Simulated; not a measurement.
**In2Te2 monolayer in a perpendicular field**

Aim: how the In2Te2 monolayer screens a field along its normal, and what the field does to its bands. A positive field points along +c.

Method: plane-wave DFT, PBE-D3(BJ), built-in PAW.

Report form: the programs' logs are mostly left out.

## Step 1: Starting point

The cell holds 4 atoms: 2 Te and 2 In. Cell: a = 4.415 Å, b = 4.415 Å, c = 41.599 Å, α = 90.0°, β = 90.0°, γ = 120.0°. Vacuum lies along c.

Coordinates:

```cif
data_structure
_symmetry_space_group_name_H-M 'P 1'
_symmetry_Int_Tables_number 1
_cell_length_a 4.4148
_cell_length_b 4.4148
_cell_length_c 41.5993
_cell_angle_alpha 90.000
_cell_angle_beta 90.000
_cell_angle_gamma 120.000
_cell_volume 702.16
loop_
_atom_site_label
_atom_site_type_symbol
_atom_site_fract_x
_atom_site_fract_y
_atom_site_fract_z
_atom_site_occupancy
Te1 Te 0.33333 0.66667 0.43631 1
In2 In 0.00000 0.00000 0.46586 1
In3 In 0.00000 0.00000 0.53414 1
Te4 Te 0.33333 0.66667 0.56369 1
```

## Step 2: Relaxation

The starting cell is a guess, so the in-plane lattice and the atoms are relaxed first, with the slab cut off from its images along the normal.

input.yaml reads:

```yaml
crystal:
  lattice:
    - [4.4148, 0.0, 0.0]
    - [-2.2074, 3.8233289526, 0.0]
    - [0.0, 0.0, 41.5993335024]
  atoms:
    - { symbol: Te, position: [0.3333333333, 0.6666666667, 0.4363050672] }
    - { symbol: In, position: [0.0, 0.0, 0.4658648377] }
    - { symbol: In, position: [0.0, 0.0, 0.5341351623] }
    - { symbol: Te, position: [0.3333333333, 0.6666666667, 0.5636949328] }
  periodic: [true, true, false]
kpoints:
  mp_grid: { grid: [12, 12, 1] }
hamiltonian:
  xc: pbe
  dispersion: d3bj
scf:
  occupations: { method: fermi_dirac, width: 0.05 }
  convergence: { dr2_threshold: 1.0e-09 }
relax:
  f_tol: 0.004
  max_steps: 90
  cell: {}
output:
  write_potential: true
  write_density: true
  volumetric_format: npy
```

On the command line:

```console
$ dft run input.yaml --threads 2 --pin off --max-ram 3072MiB --backend cpu --events-out ev --progress --plain --runs-dir out
```

Elapsed: 4.4 min, on 2 threads of Intel Xeon at 2.70GHz, shared host; peak memory 0.98 GiB.

The steps of the relaxation:

```csv
step,energy less that of the first step (eV),largest force component (eV/Å),volume (Å³)
1,0.0000,0.7631,702.16
2,0.0129,1.1835,690.11
3,-0.0874,0.0796,693.70
4,-0.1017,0.0567,680.75
5,-0.1059,0.0370,671.84
6,-0.1063,0.0006,670.17
7*,-0.1051,0.0005,670.17
```

Relaxation steps marked * repeat the geometry before them on a plane-wave basis chosen anew for their cell, so energy and pressure can jump there. Relaxation step 2 was tried and not accepted.

The run keeps the 12 symmetry operations that it works with, so distortions that break them were not tested.

```csv
cell as run,before,after,change
a (Å),4.415,4.313,-2.3 %
b (Å),4.415,4.313,-2.3 %
```

The atoms that moved most (Å, along periodic axes as changes of fractional coordinates times the final cell, across vacuum about the mean position):

```csv
atom,dx,dy,dz,length
Te1,0.000,0.000,-0.151,0.151
Te4,0.000,0.000,0.151,0.151
In2,0.000,0.000,0.026,0.026
In3,0.000,0.000,-0.026,0.026
```

The relaxed structure:

```xyz
4
Lattice="4.3130 0.0000 0.0000 -2.1565 3.7352 0.0000 0.0000 0.0000 41.5993" Properties=species:S:1:pos:R:3
Te    0.0000    2.4901   17.9994
In    0.0000    0.0000   19.4052
In    0.0000    0.0000   22.1941
Te    0.0000    2.4901   23.5999
```

The lattice constant a goes from 4.415 to 4.313 Å.

## Step 3: Single point, field 0, start network

A sawtooth potential applies the field, turning back in the middle of the vacuum. With the dipole correction the typed value is the field outside the slab. The induced dipole is small, so the SCF threshold is tight.

The cell differs from the one that the last finished run ended in (c 41.599 → 23.600 Å).

input.yaml reads:

```yaml
crystal:
  lattice:
    - [4.3130482059, 0.0, 0.0]
    - [-2.156524103, 3.7352093141, 0.0]
    - [0.0, 0.0, 23.6004375598]
  atoms:
    - { symbol: Te, position: [0.3333333333, 0.6666666667, 0.3813488617] }
    - { symbol: In, position: [0.0, 0.0, 0.440913312] }
    - { symbol: In, position: [0.0, 0.0, 0.559086688] }
    - { symbol: Te, position: [0.3333333333, 0.6666666667, 0.6186511383] }
kpoints:
  mp_grid: { grid: [12, 12, 1] }
  band_path:
    path: [[0, 0, 0], [0.5, 0, 0], [0.33333333, 0.33333333, 0], [0, 0, 0]]
    npoints: 16
hamiltonian:
  xc: pbe
  dispersion: d3bj
scf:
  occupations: { method: fermi_dirac, width: 0.02585 }
  convergence: { dr2_threshold: 1.0e-10 }
efield:
  axis: 3
  dipole_correction: true
  ramp_position: 0.97
  ramp_width: 0.06
  amplitude: 0
output:
  dos: { projected: true, e_range: [-6, 5] }
  write_potential: true
  write_density: true
  volumetric_format: npy
  elf: true
```

Elapsed: 38 s, on 2 threads; peak memory 0.79 GiB.

Numbers from this step:

| Property | Result |
| --- | --- |
| gap on the k-mesh | 1.620 eV |
| dipole along the normal | -2.59e-7 e·Å |
| gap along the path | 1.616 eV |
| smallest direct gap along the path | 1.669 eV |
| ionisation energy, upper face | 5.458 eV |
| electron affinity, upper face | 3.842 eV |
| gap, the smaller of path and mesh | 1.616 eV |

Running mean over a fixed 2.5 Å (it still follows the layers) of the planar mean; the ramp of the sawtooth is left out. The electron's electrostatic potential energy less the Fermi level by z:

z (Å), electron's electrostatic potential energy less the Fermi level (eV) and a bar from the least value:
```
        3       4.62 ##############################
        4       4.62 ##############################
        5       4.62 ##############################
        6       4.57 ##############################
        7       3.80 ###########################
        8       1.90 ####################
        9      -1.77 #######
       10      -3.61 
       11      -2.26 #####
       12      -1.23 #########
       13      -3.22 #
       14      -3.40 #
       15      -0.15 #############
       16       2.59 #######################
       17       4.35 #############################
       18       4.61 ##############################
       19       4.62 ##############################
       20       4.62 ##############################
```

The density of states has structure finer than the step of the table below, so its rows give means over 0.25 eV, whole bins alone (the curve runs from -6 to 2.77 eV). Peaks (eV: height): -5.890: 7.72, -3.270: 10.5, -2.360: 8.34, -2.030: 11.1, -1.840: 5.83, -0.840: 10.0, 1.610: 8.61.

The density of states by energy, zero at the Fermi level of the run, which the smearing sets inside the gap; means over each step:

energy (eV), density of states (states/eV a cell) and a bar:
```
    -5.75        0.2 #
    -5.50        1.5 #######
    -5.25        1.8 ########
    -5.00        1.0 #####
    -4.75        0.8 ####
    -4.50        0.6 ###
    -4.25        0.6 ###
    -4.00        0.7 ###
    -3.75        0.7 ###
    -3.50        0.9 ####
    -3.25        4.6 ######################
    -3.00        1.6 ########
    -2.75        3.0 ##############
    -2.50        4.1 ###################
    -2.25        5.2 ########################
    -2.00        6.4 ##############################
    -1.75        4.2 ####################
    -1.50        3.0 ##############
    -1.25        2.5 ############
    -1.00        2.0 ##########
    -0.75        1.3 ######
    -0.50        0.0 
    -0.25        0.0 
     0.00        0.0 
     0.25        0.0 
     0.50        0.0 
     0.75        0.1 
     1.00        1.1 #####
     1.25        1.8 ########
     1.50        5.8 ###########################
     1.75        4.8 ######################
     2.00        2.0 #########
     2.25        0.4 ##
     2.50        0.0
```

Projected DOS per atom over height of the atomic layer and energy from the Fermi level. Layers: Te In In Te from below.

Ten even steps from '_' (0.00 states/eV) to '@' (2.40 states/eV), each cell a mean:
```
________
__....__
--====--
--====--
__....__
________
________
________
________
--....--
==....==
##::::##
@@::::@@
++::::++
::....::
--::::--
________
________
________
........
..::::..
..::::..
```
Columns: height of the atomic layer (Å) from 9 to 14.6 (not evenly spaced); rows upwards: energy from the Fermi level (eV) from -5.96 to 2.77.

The electronic bands at the labelled points (eV, zero at the Fermi level of the run, which the smearing sets inside the gap):

```csv
point,band 26,band 27,band 28,band 29,band 30,band 31,band 32,band 33
Γ,-1.10,-0.99,-0.99,-0.89,0.78,1.65,3.10,3.10
halfway,-2.42,-1.72,-1.55,-1.00,1.52,1.57,3.42,3.53
M,-2.21,-2.20,-1.98,-1.88,0.82,1.36,2.90,2.94
halfway,-2.84,-2.61,-2.01,-1.91,1.34,1.73,2.98,3.61
K,-3.39,-2.44,-2.13,-1.93,1.48,1.59,3.08,3.63
halfway,-2.35,-2.30,-2.04,-1.05,1.83,2.11,2.84,3.72
Γ,-1.10,-0.99,-0.99,-0.89,0.78,1.65,3.10,3.10
```

Electrostatic potential energy in the ca plane at fractional y = 0.667, with atoms of Te within 0.2 Å of it. With pseudopotentials it is smooth inside the atoms' cores, unlike the true potential.

Ten even steps from '0' (-17 eV) to '9' (6 eV), each cell a mean:
```
99999999999999998888877666778776667788889999
99999999999999999888876656777765567888889999
99999999999999998888877666778766667788889999
99999999999999998877667777788877776677888999
99999999999999988752114678888887763114688999
99999999999999988602520478888888620440378999
99999999999999987409992278888887506995068899
99999999999999987309992278888887507996068899
99999999999999988503640478888888611660278899
99999999999999988751013678888887752002688999
99999999999999998876666777788877776667888999
```
Columns run along c (16.0 Å, from fractional 0.07 to 0.75 of the cell; values clipped at the 3rd and 97th percentile), rows up along a (4.3 Å). Atoms in or near the plane, at fractional coordinates: Te at (0.38, 0.33), Te at (0.62, 0.33).

ELF in the ca plane at fractional y = 0.667, with atoms of Te within 0.2 Å of it. It is the smooth field of the valence electrons, not physical close to the nuclei.

Ten even steps from '0' (0.00) to '9' (0.83), each cell a mean:
```
00000000000000001123443222344332233433210000
00000000000000000000122223345432222110000000
00000000000000000112333223344332223332100000
00000000000000124667776432222223356777653100
00000000000001368987667752111123677667887421
00000000000013589974345763100025764336899742
00000000000014699861004663100025652003799852
00000000000014699851003663100025652003799852
00000000000013689974235663100025764235899742
00000000000002468986667752110124676667997521
00000000000000135677776532222223467777764210
```
Columns run along c (16.0 Å, from fractional 0.07 to 0.75 of the cell), rows up along a (4.3 Å). Atoms in or near the plane, at fractional coordinates: Te at (0.38, 0.33), Te at (0.62, 0.33).

Valence density in the ca plane at fractional y = 0.667, with atoms of Te within 0.2 Å of it. It is the smooth field of the valence electrons, not physical close to the nuclei.

Values in units of 1e0 e/Å³, 6 rows by 16 columns, each cell a mean:
```
0.0 0.0 0.0 0.0 0.0 0.0 0.0 0.1 0.2 0.1 0.1 0.2 0.1 0.1 0.0 0.0
0.0 0.0 0.0 0.0 0.0 0.0 0.0 0.1 0.2 0.1 0.1 0.1 0.2 0.1 0.0 0.0
0.0 0.0 0.0 0.0 0.0 0.0 0.2 0.7 0.3 0.1 0.0 0.1 0.5 0.6 0.1 0.0
0.0 0.0 0.0 0.0 0.0 0.0 1.1 8.8 0.9 0.1 0.0 0.2 4.6 5.9 0.2 0.0
0.0 0.0 0.0 0.0 0.0 0.0 0.8 5.8 0.7 0.1 0.0 0.2 3.1 4.0 0.2 0.0
0.0 0.0 0.0 0.0 0.0 0.0 0.1 0.4 0.2 0.1 0.0 0.1 0.3 0.3 0.1 0.0
```
Columns run along c (16.0 Å, from fractional 0.07 to 0.75 of the cell), rows up along a (4.3 Å). Atoms in or near the plane, at fractional coordinates: Te at (0.38, 0.33), Te at (0.62, 0.33).

The gap is 1.62 eV, with the valence edge 5.46 eV and the conduction edge 3.84 eV under the upper vacuum level. Spin-orbit coupling, left out in this run, matters for the bands of elements this heavy.

## Step 4: Atoms held, field 0.1 V/Å

input.yaml, as its differences from that of step 3:

```diff
@@ -24,7 +24,6 @@
   dipole_correction: true
-  ramp_position: 0.97
-  ramp_width: 0.06
-  amplitude: 0
+  ramp_position: 0.961
+  ramp_width: 0.078
+  amplitude: 0.1
 output:
-  dos: { projected: true, e_range: [-6, 5] }
   write_potential: true
@@ -32,2 +31 @@
   volumetric_format: npy
-  elf: true
```

Wall time 40 s (2 threads); peak memory 0.7 GiB.

The dipole is 0.0704 e·Å, and the gap 1.616 eV.

## Step 5: Single point, field -0.1 V/Å

input.yaml, as its differences from that of step 4:

```diff
@@ -26,3 +26,3 @@
   ramp_width: 0.078
-  amplitude: 0.1
+  amplitude: -0.1
 output:
```

The job ended after 26 s (2 threads; peak memory 0.7 GiB; 51 s of CPU time).

The dipole is -0.0704 e·Å, and the gap 1.616 eV.

## Step 6: Response, atoms held

This step: plane-wave DFT, PBE-D3(BJ), built-in PAW; response to a field along the normal, atoms held.

The dipoles give the slope, and the difference of two potentials shows where the field is screened.

Numbers from this step:

```yaml
equivalent_conductor_thickness_p_eps_0ae: 7.907 Å
distance_between_the_outer_atoms: 5.600 Å
```

Table of dipole of the cell by applied field:

```csv
applied field (V/Å),dipole of the cell (e·Å)
-0.1000,-0.0704
0.0000,-2.6e-7
0.1000,0.0704
```

Local field over the applied field, running mean. From the potentials at -0.1 and 0.1 V/Å; running mean over 2.5 Å. The local field over applied field by z:

```csv
z (Å),local field over applied field
4.5,0.997
5.0,0.992
5.5,0.978
6.0,0.945
6.5,0.873
7.0,0.745
7.5,0.581
8.0,0.404
8.5,0.238
9.0,0.111
9.5,0.0536
10.0,0.0466
10.5,0.0549
11.0,0.0707
11.5,0.0939
12.0,0.0969
12.5,0.0752
13.0,0.0573
13.5,0.0477
14.0,0.0493
14.5,0.0940
15.0,0.208
15.5,0.369
16.0,0.546
16.5,0.715
17.0,0.851
17.5,0.934
18.0,0.974
18.5,0.990
19.0,0.996
```

Electrons, planar mean, per unit field. The induced electron density by z:

```csv
z (Å),induced electron density (e/Å³ per V/Å)
4.13,5.5e-6
4.57,1.4e-5
5.02,3.7e-5
5.31,6.9e-5
5.75,1.7e-4
6.20,3.9e-4
6.64,8.6e-4
7.08,0.00174
7.38,0.00253
7.82,0.00332
8.26,0.00222
8.70,0.00122
9.15,5.6e-4
9.59,2.3e-4
9.88,-9.7e-5
10.33,-1.0e-3
10.77,-6.3e-4
11.21,5.1e-4
11.65,2.9e-4
11.95,-2.9e-4
12.39,-5.1e-4
12.83,6.3e-4
13.28,1.0e-3
13.72,9.7e-5
14.01,-2.3e-4
14.46,-5.6e-4
14.90,-0.00122
15.34,-0.00222
15.78,-0.00332
16.23,-0.00253
16.52,-0.00174
16.96,-8.6e-4
17.41,-3.9e-4
17.85,-1.7e-4
18.29,-6.9e-5
18.59,-3.7e-5
19.03,-1.4e-5
19.47,-5.5e-6
```

The smaller of the gaps on the path and on the k-mesh, counted as 0 under 0.03 eV. The gap stays at 1.62 eV for applied field from -0.1 to 0.1 V/Å.

By hand: between -0.1 and 0.1 V/Å the dipole changes by 0.1408 e·Å, a slope of 0.7040 e·Å²/V. A perfect conductor of thickness t has p = ε₀AEt, so t = 180.95 × 0.7040 / 16.110 = 7.91 Å (e/ε₀ = 180.95 V·Å, A in Å²).

The induced dipole is that of a conductor 7.91 Å thick.

## Step 7: Summary of results

* gap without field: 1.62 eV
* ionisation energy, upper face: 5.46 eV
* electron affinity, upper face: 3.84 eV
* equivalent conductor thickness, atoms held: 7.91 Å

The induced dipole equals that of a perfect conductor 7.91 Å thick, while the outer atoms lie 5.60 Å apart; an out-of-plane ε follows only once a thickness t is chosen, by 1 − 1/ε = 7.91 Å / t. The gap stays within 0.01 eV of 1.62 eV over the fields run, up to 0.1 V/Å in size. Semilocal functionals give gaps that are too small, and excitons are not included. Spin-orbit coupling is left out, which matters for the bands of elements this heavy.

[Logs are printed without paths, hosts, clocks, repeated set-up lines and the standing remarks that a program may print on its own settings, such as how far it seeks lower states.]

[Hosts, paths, dates, database ids (printed as entryN), source tags and the programs' standing remarks are cut or masked in the printed files.]

[Maps of the electrostatic potential energy from the program leave out the sawtooth potential of an applied field or a dipole correction, so their vacuum need not be flat; planar profiles and work functions include it.]

[The density of states shown here was stored with 400 of the rows of the run's finer table, so its peaks can read low, often by over a quarter, or be missed, and its means over a window can be off by a tenth or more.]
